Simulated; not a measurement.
# Se chain started as a zigzag under tension and compression, part 2 of 2

Aim: how do moment and conductance of the Se chain started as a zigzag follow its length?

DFT PBE, plane waves, PAW; relaxation of a chain's period (the session's first sound run).

So far, conductance of the lead as this run defines it (G₀): step 4 (At a set period, period over the relaxed period 0.88 …) 1.52; step 6 (period over the relaxed period 0.92) 2.00; step 8 (period over the relaxed period 0.96, k-mesh 1×1×21) 2.00; step 10 (period over the relaxed period 1, k-mesh 1×1×20) 2.00; step 12 (period over the relaxed period 1.04, k-mesh 1×1×19) 2.00.

In doubt: warnings of the run leave room for a lower electronic state (steps 3, 17, 19), so energies may not be the lowest and differences between runs may mislead.

### Step 14. The chain at a fixed length, period over the relaxed period 1.08, k-mesh 1×1×18

This step: DFT PBE, plane waves, PAW; channels and complex bands of a perfect chain.

The period is set to 1.08 times the relaxed one: the two rows can move towards or away from each other, so bond angles take up part of the strain.

The input, input.yaml:

```yaml
crystal:
  lattice:
    - [9.0, 0.0, 0.0]
    - [0.0, 7.5, 0.0]
    - [0.0, 0.0, 4.4695142733]
  atoms:
    - { symbol: Se, position: [0.440689545, 0.5, 0.0], spin: 0.3 }
    - { symbol: Se, position: [0.559310455, 0.5, 0.5], spin: 0.3 }
magnetization:
  spin_polarized: true
kpoints:
  mp_grid: { grid: [1, 1, 18] }
scf:
  occupations: { method: fermi_dirac, width: 0.05 }
hamiltonian:
  xc: pbe
output:
  transmission:
    e_range: [-2, 2]
    de: 0.035
    kmesh: [1, 1]
    reduced_basis: true
    leads: [[0, 0]]
  stress: true
```

Started as:

```bash
> dft run input.yaml --threads 4 --pin off --max-ram 8192MiB --backend cpu --events-out ev --progress --plain --runs-dir out
```

The job ended after 31 s (4 threads of Arm Neoverse V2, shared host; peak memory 0.57 GiB; 1.9 min of CPU time).

At the computed energy nearest the Fermi level there are 2 spin-up and 2 spin-down channels, and the thermal average gives 2.00 G₀. The change of length costs 0.172 eV a cell and leaves no moment.

For the conductance of the lead as this run defines it, step 4 gave 1.52 G₀; this run, with period over the relaxed period 1.08 and k-mesh 1×1×18, gives 2.00 G₀ (+32 %).

### Step 15. Strain along the wire, period over the relaxed period 1.13, k-mesh 1×1×18

This step: DFT PBE, plane waves, PAW; relaxation at a fixed period.

The period is set to 1.13 times the relaxed one and the atoms relax within it: the two rows can move towards or away from each other, so bond angles take up part of the strain.

The cell differs from the one that the last finished run ended in (c 4.470 → 4.676 Å).

input.yaml, the sections that differ from step 14:

```yaml
crystal:
  lattice:
    - [9.0, 0.0, 0.0]
    - [0.0, 7.5, 0.0]
    - [0.0, 0.0, 4.6764362304]
  atoms:
    - { symbol: Se, position: [0.434328155, 0.5, 0.0], spin: 0.3 }
    - { symbol: Se, position: [0.565671845, 0.5, 0.5], spin: 0.3 }
relax:
  max_steps: 40
# magnetization, kpoints, scf, hamiltonian: as in step 14
# output: removed
```

Wall time 13 s (4 threads); peak memory 0.6 GiB.

The relaxation ends 51 meV an atom lower, with a largest force component of 1.7e-4 eV/Å.

### Step 16. At a set period, period over the relaxed period 1.13, k-mesh 1×1×18

This step: DFT PBE, plane waves, PAW; channels and complex bands of a perfect chain.

The period is set to 1.13 times the relaxed one: the two rows can move towards or away from each other, so bond angles take up part of the strain.

input.yaml, the sections that differ from step 15:

```yaml
crystal:
  lattice:
    - [9.0, 0.0, 0.0]
    - [0.0, 7.5, 0.0]
    - [0.0, 0.0, 4.6764362304]
  atoms:
    - { symbol: Se, position: [0.4463841464, 0.5, 0.0], spin: 0.3 }
    - { symbol: Se, position: [0.5536158536, 0.5, 0.5], spin: 0.3 }
output:
  transmission:
    e_range: [-2, 2]
    de: 0.035
    kmesh: [1, 1]
    reduced_basis: true
    leads: [[0, 0]]
  stress: true
# magnetization, kpoints, scf, hamiltonian: as in step 15
# relax: removed
```

It took 31 s on 4 threads; peak memory 0.58 GiB.

At the computed energy nearest the Fermi level there are 2 spin-up and 2 spin-down channels, and the thermal average gives 2.02 G₀. The change of length costs 0.422 eV a cell and leaves no moment.

### Step 17. At a strained period, period over the relaxed period 1.2, k-mesh 1×1×17

This step: DFT PBE, plane waves, PAW; relaxation at a fixed period.

The period is set to 1.2 times the relaxed one and the atoms relax within it: the two rows can move towards or away from each other, so bond angles take up part of the strain.

The cell differs from the one that the last finished run ended in (c 4.676 → 4.966 Å).

input.yaml, the sections that differ from step 16:

```yaml
crystal:
  lattice:
    - [9.0, 0.0, 0.0]
    - [0.0, 7.5, 0.0]
    - [0.0, 0.0, 4.9661269703]
  atoms:
    - { symbol: Se, position: [0.434328155, 0.5, 0.0], spin: 0.3 }
    - { symbol: Se, position: [0.565671845, 0.5, 0.5], spin: 0.3 }
kpoints:
  mp_grid: { grid: [1, 1, 17] }
relax:
  max_steps: 40
# magnetization, scf, hamiltonian: as in step 16
# output: removed
```

Run time: 13 s. Hardware: 4 threads; peak memory 0.62 GiB; 51 s of CPU time.

The relaxation ends 184 meV an atom lower, with a largest force component of 0.0030 eV/Å.

### Step 18. At a set period, period over the relaxed period 1.2, k-mesh 1×1×17

This step: DFT PBE, plane waves, PAW; channels and complex bands of a perfect chain.

The period is set to 1.2 times the relaxed one: the two rows can move towards or away from each other, so bond angles take up part of the strain.

input.yaml, the sections that differ from step 17:

```yaml
crystal:
  lattice:
    - [9.0, 0.0, 0.0]
    - [0.0, 7.5, 0.0]
    - [0.0, 0.0, 4.9661269703]
  atoms:
    - { symbol: Se, position: [0.5005232668, 0.5, 0.0], spin: 0.3 }
    - { symbol: Se, position: [0.4994767332, 0.5, 0.5], spin: 0.3 }
output:
  transmission:
    e_range: [-2, 2]
    de: 0.035
    kmesh: [1, 1]
    reduced_basis: true
    leads: [[0, 0]]
  stress: true
# magnetization, kpoints, scf, hamiltonian: as in step 17
# relax: removed
```

It took 30 s on 4 threads; peak memory 0.59 GiB; 1.8 min of CPU time.

At the computed energy nearest the Fermi level there are 3 spin-up and 3 spin-down channels, and the thermal average gives 3.00 G₀. The change of length costs 0.676 eV a cell and leaves no moment.

Between step 4 and this run (period over the relaxed period 1.2 and k-mesh 1×1×17) the value for the conductance of the lead as this run defines it moves from 1.52 G₀ to 3.00 G₀ (+98 %).

### Step 19. At a strained period, period over the relaxed period 1.3, k-mesh 1×1×15

This step: DFT PBE, plane waves, PAW; relaxation at a fixed period.

The period is set to 1.3 times the relaxed one and the atoms relax within it: the two rows can move towards or away from each other, so bond angles take up part of the strain.

The cell differs from the one that the last finished run ended in (c 4.966 → 5.380 Å).

input.yaml, the sections that differ from step 18:

```yaml
crystal:
  lattice:
    - [9.0, 0.0, 0.0]
    - [0.0, 7.5, 0.0]
    - [0.0, 0.0, 5.3799708845]
  atoms:
    - { symbol: Se, position: [0.434328155, 0.5, 0.0], spin: 0.3 }
    - { symbol: Se, position: [0.565671845, 0.5, 0.5], spin: 0.3 }
kpoints:
  mp_grid: { grid: [1, 1, 15] }
relax:
  max_steps: 40
# magnetization, scf, hamiltonian: as in step 18
# output: removed
```

The job ended after 12 s (4 threads; peak memory 0.61 GiB; 46 s of CPU time).

The relaxation ends 292 meV an atom lower, with a largest force component of 0.0043 eV/Å.

### Step 20. Side by side

Times are for 4 threads of Arm Neoverse V2, shared host. The runs compared:

| no. | period over the relaxed period | k-mesh | free energy less the lowest (eV) | time | memory (GiB) |
| --- | --- | --- | --- | --- | --- |
| 1 | 0.88 | 1×1×22 | 0.2165 | 13 s | 0.54 |
| 2 | 0.92 | 1×1×22 | 0.1068 | 7.1 s | 0.55 |
| 3 | 0.96 | 1×1×21 | 0.02617 | 6.9 s | 0.55 |
| 4 | 1 | 1×1×20 | 0 | 3.3 s | 0.56 |
| 5 | 1.04 | 1×1×19 | 0.04766 | 6.8 s | 0.56 |
| 6 | 1.08 | 1×1×18 | 0.1724 | 10 s | 0.57 |
| 7 | 1.13 | 1×1×18 | 0.4170 | 13 s | 0.6 |
| 8 | 1.2 | 1×1×17 | 0.6729 | 13 s | 0.62 |
| 9 | 1.3 | 1×1×15 | 1.289 | 12 s | 0.61 |

### Step 21. At a set period, period over the relaxed period 1.3, k-mesh 1×1×15

This step: DFT PBE, plane waves, PAW; channels and complex bands of a perfect chain.

The period is set to 1.3 times the relaxed one: the two rows can move towards or away from each other, so bond angles take up part of the strain.

input.yaml, the sections that differ from step 19:

```yaml
crystal:
  lattice:
    - [9.0, 0.0, 0.0]
    - [0.0, 7.5, 0.0]
    - [0.0, 0.0, 5.3799708845]
  atoms:
    - { symbol: Se, position: [0.499328155, 0.5, 0.0], spin: 0.3 }
    - { symbol: Se, position: [0.500671845, 0.5, 0.5], spin: 0.3 }
output:
  transmission:
    e_range: [-2, 2]
    de: 0.035
    kmesh: [1, 1]
    reduced_basis: true
    leads: [[0, 0]]
  stress: true
# magnetization, kpoints, scf, hamiltonian: as in step 19
# relax: removed
```

Run time: 29 s. Hardware: 4 threads; peak memory 0.61 GiB.

The open channels of the lead by energy, zero at the Fermi level:

| energy (eV) | spin up | spin down |
| --- | --- | --- |
| -2.000 | 1 | 1 |
| -1.895 | 1 | 1 |
| -1.790 | 3 | 3 |
| -1.685 | 3 | 3 |
| -1.615 | 3 | 3 |
| -1.510 | 3 | 3 |
| -1.405 | 3 | 3 |
| -1.300 | 3 | 3 |
| -1.195 | 3 | 3 |
| -1.090 | 3 | 3 |
| -0.985 | 3 | 3 |
| -0.915 | 3 | 3 |
| -0.810 | 3 | 3 |
| -0.705 | 3 | 3 |
| -0.600 | 3 | 3 |
| -0.495 | 3 | 3 |
| -0.390 | 3 | 3 |
| -0.285 | 3 | 3 |
| -0.215 | 3 | 3 |
| -0.110 | 3 | 3 |
| -0.005 | 3 | 3 |
| 0.100 | 3 | 3 |
| 0.205 | 3 | 3 |
| 0.310 | 3 | 3 |
| 0.415 | 3 | 3 |
| 0.485 | 3 | 3 |
| 0.590 | 1 | 1 |
| 0.695 | 1 | 1 |
| 0.800 | 1 | 1 |
| 0.905 | 1 | 1 |
| 1.010 | 1 | 1 |
| 1.115 | 1 | 1 |
| 1.185 | 1 | 1 |
| 1.290 | 1 | 1 |
| 1.395 | 1 | 1 |
| 1.500 | 1 | 1 |
| 1.605 | 1 | 1 |
| 1.710 | 1 | 1 |
| 1.815 | 1 | 1 |
| 1.885 | 1 | 1 |

At the computed energy nearest the Fermi level there are 3 spin-up and 3 spin-down channels, and the thermal average gives 3.00 G₀. The change of length costs 1.299 eV a cell and leaves no moment.

Between step 4 and this run (period over the relaxed period 1.3 and k-mesh 1×1×15) the value for the conductance of the lead as this run defines it moves from 1.52 G₀ to 3.00 G₀ (+98 %).

### Step 22. Side by side

Times are for 4 threads of Arm Neoverse V2, shared host. The series side by side:

| no. | period over the relaxed period | conductance of the lead as this run defines it (G₀) | absolute moment (μB) | energy at zero smearing less the lowest (eV) | time | memory (GiB) |
| --- | --- | --- | --- | --- | --- | --- |
| 1 | 0.88 | 1.517 | 0.3734 | 0.2180 | 49 s | 0.66 |
| 2 | 0.92 | 2.000 | 0 | 0.1105 | 44 s | 0.59 |
| 3 | 0.96 | 2.000 | 0 | 0.02931 | 32 s | 0.55 |
| 4 | 1 | 2.000 | 0 | 0 | 35 s | 0.59 |
| 5 | 1.04 | 2.000 | 0 | 0.04681 | 31 s | 0.59 |
| 6 | 1.08 | 2.000 | 0 | 0.1722 | 31 s | 0.57 |
| 7 | 1.13 | 2.017 | 0 | 0.4222 | 31 s | 0.58 |
| 8 | 1.2 | 3.000 | 0 | 0.6765 | 30 s | 0.59 |
| 9 | 1.3 | 3.000 | 0 | 1.299 | 29 s | 0.61 |

### Step 23. A varied input

This step: DFT PBE, plane waves, PAW; channels and complex bands of a perfect chain; changed: output.transmission.e_range = [-3, 3], output.transmission.de = 0.05.

The atoms of the run at the relaxed period are kept and the input is varied, to see whether the result depends on it.

input.yaml, the sections that differ from step 21:

```yaml
crystal:
  lattice:
    - [9.0, 0.0, 0.0]
    - [0.0, 7.5, 0.0]
    - [0.0, 0.0, 4.1384391419]
  atoms:
    - { symbol: Se, position: [0.434328155, 0.5, 0.0], spin: 0.3 }
    - { symbol: Se, position: [0.565671845, 0.5, 0.5], spin: 0.3 }
kpoints:
  mp_grid: { grid: [1, 1, 20] }
output:
  transmission:
    e_range: [-3, 3]
    de: 0.05
    kmesh: [1, 1]
    reduced_basis: true
    leads: [[0, 0]]
  stress: true
# magnetization, scf, hamiltonian: as in step 21
```

Elapsed: 59 s, on 4 threads; peak memory 0.62 GiB; 3.6 min of CPU time.

This step gave:

```
energy at zero smearing                                   : -10937.5946 eV
channels at the energy nearest the Fermi level, spin up   : 2
channels at the energy nearest the Fermi level, spin down : 2
```

Table of open channels of the lead by energy, zero at the Fermi level:

| energy (eV) | spin up | spin down |
| --- | --- | --- |
| -3.0000 | 2 | 2 |
| -2.7500 | 2 | 2 |
| -2.5000 | 2 | 2 |
| -2.2500 | 2 | 2 |
| -2.0000 | 2 | 2 |
| -1.7500 | 2 | 2 |
| -1.5000 | 3 | 3 |
| -1.2500 | 2 | 2 |
| -1.0000 | 2 | 2 |
| -0.7500 | 2 | 2 |
| -0.5000 | 2 | 2 |
| -0.2500 | 2 | 2 |
| 0.0000 | 2 | 2 |
| 0.2500 | 2 | 2 |
| 0.5000 | 2 | 2 |
| 0.7500 | 1 | 1 |
| 1.0000 | 1 | 1 |
| 1.2500 | 1 | 1 |
| 1.5000 | 1 | 1 |
| 1.7500 | 1 | 1 |
| 2.0000 | 1 | 1 |
| 2.2500 | 1 | 1 |
| 2.5000 | 1 | 1 |
| 2.7500 | 1 | 1 |
| 3.0000 | 2 | 2 |

It took 59 s against 35 s for the run it varies; the program gives no conductance for this window, step and temperature, so that result is lost.

The channels at the energy nearest the Fermi level, spin up and channels at the energy nearest the Fermi level, spin down stay within 0.2 % plus 0.001 of the run it varies.

### Step 24. Summary of results

* relaxed cell length: 4.138 Å
* conductance at period × 0.88: 1.52 G₀
* conductance at period × 1.0: 2.00 G₀
* conductance at period × 1.13: 2.02 G₀
* conductance at period × 1.3: 3.00 G₀
* absolute moment at period × 0.88: 0.373 μB
* absolute moment at period × 1.0: 0 μB
* absolute moment at period × 1.3: 0 μB

In words: The conductance goes from 1.52 G₀ at the shortest period to 3.00 G₀ at the longest, while the magnetic state changes too. At the relaxed period it forms two rows 1.18 Å apart, with 2.38 Å between atoms of unlike rows and 4.14 Å along a row: a zigzag. Transport is coherent and elastic here: the atoms are frozen, so scattering by vibrations plays no part. No search over magnetic orders was made; another may lie lower.

[Logs are printed without paths, hosts, clocks, repeated set-up lines and the standing remarks that a program may print on its own settings, such as how far it seeks lower states.]

[Hosts, paths, dates, database ids (printed as entryN), source tags and the programs' standing remarks are cut or masked in the printed files.]
